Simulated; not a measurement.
**Ti2NF2 monolayer: phonon inputs changed**

Aim: a phonon run on Ti2NF2 monolayer at the usual settings, then tests of other inputs against it.

Calculated with an electronic-structure code; DFT PBEsol, scalar-relativistic, plane waves, PAW.

This is a report of a sequence of runs, with most program output left out.

## (1) The starting structure

The cell holds 5 atoms: 1 N, 2 Ti and 2 F. Its edges and angles: a = 3.015 Å, b = 3.015 Å, c = 33.200 Å, α = 90.0°, β = 90.0°, γ = 120.0°. Vacuum lies along c.

## (2) Zone-centre response

The cell comes from relaxations at this level that are not shown. The zone centre comes first: it holds the modes that light can see, as far as symmetry allows. No field response is asked, since the mesh shows no gap.

input.yaml reads:

```yaml
crystal:
  lattice:
    - [3.0153097645, 0.0, 0.0]
    - [-1.5076548823, 2.6113348563, 0.0]
    - [0.0, 0.0, 33.2]
  atoms:
    - { symbol: "N", position: [0.0, 0.0, 0.3012048193] }
    - { symbol: Ti, position: [0.3333333333, 0.6666666667, 0.3332737916] }
    - { symbol: Ti, position: [0.6666666667, 0.3333333333, 0.269135847] }
    - { symbol: F, position: [0.6666666667, 0.3333333333, 0.370520269] }
    - { symbol: F, position: [0.3333333333, 0.6666666667, 0.2318893696] }
  periodic: [true, true, false]
kpoints:
  mp_grid: { grid: [18, 18, 1] }
hamiltonian:
  xc: pbesol
scf:
  occupations: { method: methfessel_paxton, width: 0.15 }
output:
  eigenvalues: true
phonons:
  method: dfpt
```

Started as:

```
> dft run input.yaml --threads 8 --pin off --max-ram 14336MiB --backend cpu --events-out ev --progress --plain --runs-dir out
```

The job ended after 2.2 min (8 threads of Arm Neoverse V2, shared host; peak memory 2.5 GiB; 17 min of CPU time).

This run has no spin polarisation, although Ti can carry a moment.

This step gave:

* gap on the k-mesh: 0 eV
* sum-rule residual before enforcement: 2.45e-5 eV/Å²
* point group: -3m
* area per atom: 1.575 Å²
* highest optical mode at the zone centre (no LO-TO term): 693.4 cm⁻¹
* lowest optical zone-centre mode: 202.6 cm⁻¹

Patterns of degenerate modes are one choice out of their space. The modes at Γ (shares of kinetic energy by element, %):

```csv
mode,frequency (cm⁻¹),symmetry,N %,Ti %,F %
1,0.0,acoustic,9,65,26
2,0.0,acoustic,9,65,26
3,0.0,acoustic,9,65,26
4,202.6,Eg,0,38,62
5,202.6,Eg,0,38,62
6,249.9,A1g,0,53,47
7,283.3,Eu,3,22,74
8,283.3,Eu,3,22,74
9,302.6,Eg,0,62,38
10,302.6,Eg,0,62,38
11,465.0,A2u,9,18,73
12,512.2,A1g,0,47,53
13,601.2,A2u,81,17,1
14,693.4,Eu,87,13,0
15,693.4,Eu,87,13,0
```

Displacements in mode 4 (202.6 cm⁻¹), the largest set to 1:
```
N1   0.00  0.00  0.00
Ti2  0.13  0.50  0.00
Ti3 -0.13 -0.50  0.00
F4   0.26  1.00  0.00
F5  -0.26 -1.00  0.00
```

Displacements in mode 14 (693.4 cm⁻¹), the largest set to 1:
```
N1   1.00  0.00  0.00
Ti2 -0.15  0.00  0.00
Ti3 -0.15  0.00  0.00
F4   0.00  0.00  0.00
F5   0.00  0.00  0.00
```

Before it was imposed, the acoustic sum rule was missed by 2.4e-5 eV/Å². Small misses are needed for a sound result but don't prove that mesh and cutoff are converged. The lowest optical mode is real, 203 cm⁻¹.

## (3) Phonons on a q mesh

Stability and thermal properties need the whole zone. Linear response on a 4×4×1 q mesh gives force constants as far as a supercell of that size would.

input.yaml, as its differences from that of step 2:

```diff
@@ -13,3 +13,3 @@
 kpoints:
-  mp_grid: { grid: [18, 18, 1] }
+  mp_grid: { grid: [20, 20, 1] }
 hamiltonian:
@@ -22 +22,10 @@
   method: dfpt
+  qmesh: [4, 4, 1]
+  temperatures: { t_max: 1000, t_step: 50 }
+  qpath:
+    path:
+      - [0.0, 0.0, 0.0]
+      - [0.5, 0.0, 0.0]
+      - [0.33333333, 0.33333333, 0.0]
+      - [0.0, 0.0, 0.0]
+    npoints: 10
```

It took 17 min on 8 threads; peak memory 5.7 GiB; 2.2 h of CPU time.

This step gave:

```yaml
sum_rule_residual_before_enforcement: 8.44e-5 eV/Å²
lowest_frequency_on_the_path: 0 cm⁻¹
highest_frequency_on_the_path_or_at_a_solved_wavevector: 696.7 cm⁻¹
mean_frequency: 348.2 cm⁻¹
highest_optical_mode_at_the_zone_centre_no_lo_to_term: 694.8 cm⁻¹
lowest_optical_zone_centre_mode: 202.4 cm⁻¹
lowest_mode_on_the_q_mesh_acoustic_modes_at_gamma_apart: 108.3 cm⁻¹
zero_point_energy_per_atom: 64.75 meV
heat_capacity_at_300_k: 19.52 J/(mol atoms K)
vibrational_entropy_at_300_k: 18.37 J/(mol atoms K)
edges_of_the_widest_gap_between_branches_on_path_and_mesh: 517.7, 594.5 cm⁻¹
```

Frequencies (cm⁻¹) solved at each irreducible wavevector; negative means imaginary. Frequencies by wavevector, by row:

```csv
q in reciprocal lattice units,star,mode 1,mode 2,mode 3,mode 4,mode 13,mode 14,mode 15
0 0 0,1,0,0,0,202.4,602.8,694.8,694.8
0 0.25 0,6,108.3,132.2,196.1,207,594.8,684.9,691.7
0 -0.5 0,3,184.9,201.4,208.6,251.6,595.6,667.8,688.9
0.25 0.25 0,6,187.2,190.7,222.8,235.6,598.1,665.6,693.1
```

Symmetry leaves 4 wavevectors to solve. The lowest mode among them, the acoustic zeros apart, lies at q = (0, 0.25, 0) and is real, 108 cm⁻¹.

## (4) Test: fixed occupations

The change under test: fixed occupations. Fixed occupations suit insulators. Against the base run the input also has a 2×2×1 q mesh, a 18×18×1 k mesh and a cap on SCF iterations.

input.yaml, as its differences from that of step 3:

```diff
@@ -13,3 +13,3 @@
 kpoints:
-  mp_grid: { grid: [20, 20, 1] }
+  mp_grid: { grid: [18, 18, 1] }
 hamiltonian:
@@ -17,3 +17,4 @@
 scf:
-  occupations: { method: methfessel_paxton, width: 0.15 }
+  occupations: { method: fixed }
+  max_iter: 100
 output:
@@ -22,3 +23,3 @@
   method: dfpt
-  qmesh: [4, 4, 1]
+  qmesh: [2, 2, 1]
   temperatures: { t_max: 1000, t_step: 50 }
```

Wall time 0.07 s (8 threads); peak memory 0.09 GiB.

The program refused the input before any cycle.

The program's message: “Error: inconsistent input (scf.occupations.method, magnetization): a σ = 0 step fill (method: fixed, or a smearing width below the step floor) cannot realise an odd electron count (43) without a locke …”

The fault put into the input: fixed occupations on a metal.

## (5) Test: a typed displacement of 0.08 Å

The change under test: a typed displacement of 0.08 Å. A short step drowns in force noise and a long one picks up anharmonic terms. Against the base run the input also has finite displacements, to which this key belongs, in place of linear response, in the unit cell and a 18×18×1 k mesh.

input.yaml, the sections that differ from step 4:

```yaml
scf:
  occupations: { method: methfessel_paxton, width: 0.15 }
phonons:
  method: fd
  supercell: [1, 1, 1]
  amplitude: 0.08
# crystal, kpoints, hamiltonian, output: as in step 4
```

Wall time 60 s (8 threads); peak memory 1.1 GiB.

The run was cut off at the time limit after its SCF cycle had converged; no result of it is taken.

The program's message: “Warning: RAYON_”

## (6) Test: Fermi-Dirac smearing 0.25 eV

The change under test: Fermi-Dirac smearing 0.25 eV. Smearing changes how the states near the Fermi level or the gap screen a displacement. Against the base run the input also has a 2×2×1 q mesh and a 18×18×1 k mesh.

input.yaml, the sections that differ from step 5:

```yaml
scf:
  occupations: { method: fermi_dirac, width: 0.25 }
phonons:
  method: dfpt
  qmesh: [2, 2, 1]
  temperatures: { t_max: 1000, t_step: 50 }
  qpath:
    path:
      - [0.0, 0.0, 0.0]
      - [0.5, 0.0, 0.0]
      - [0.33333333, 0.33333333, 0.0]
      - [0.0, 0.0, 0.0]
    npoints: 10
# crystal, kpoints, hamiltonian, output: as in step 5
```

Run time: 63 s. Hardware: 8 threads; peak memory 2 GiB.

The run was cut off at the time limit after its SCF cycle had converged; no result of it is taken.

The program's message: “Warning: render”

## (7) What came out

* highest optical mode at the zone centre (no LO-TO term), base: 695 cm⁻¹
* lowest optical zone-centre mode, base: 202 cm⁻¹

With fixed occupations the run was refused at the start: fixed occupations on a metal. With a typed displacement of 0.08 Å the run was stopped at its time limit after 60 s, which says nothing on the setting. With Fermi-Dirac smearing 0.25 eV the run was stopped at its time limit after 63 s, which says nothing on the setting. With no gap, or one that is small against the smearing, the frequencies hang on the k mesh and the smearing, most of all near Kohn anomalies. The phonon runs are without spin polarisation, although the cell has an odd electron count. In a sheet or slab the interpolated bending branch near Γ is rough, since the rotational sum rule isn't imposed. The starting cell was built on a prototype and not taken from a measurement. These are harmonic frequencies at zero temperature: anharmonic shifts, linewidths and thermal expansion are left out.

[Logs are printed without paths, hosts, clocks, repeated set-up lines and the standing remarks that a program may print on its own settings, such as how far it seeks lower states.]

[Hosts, paths, dates, database ids (printed as entryN), source tags and the programs' standing remarks are cut or masked in the printed files.]
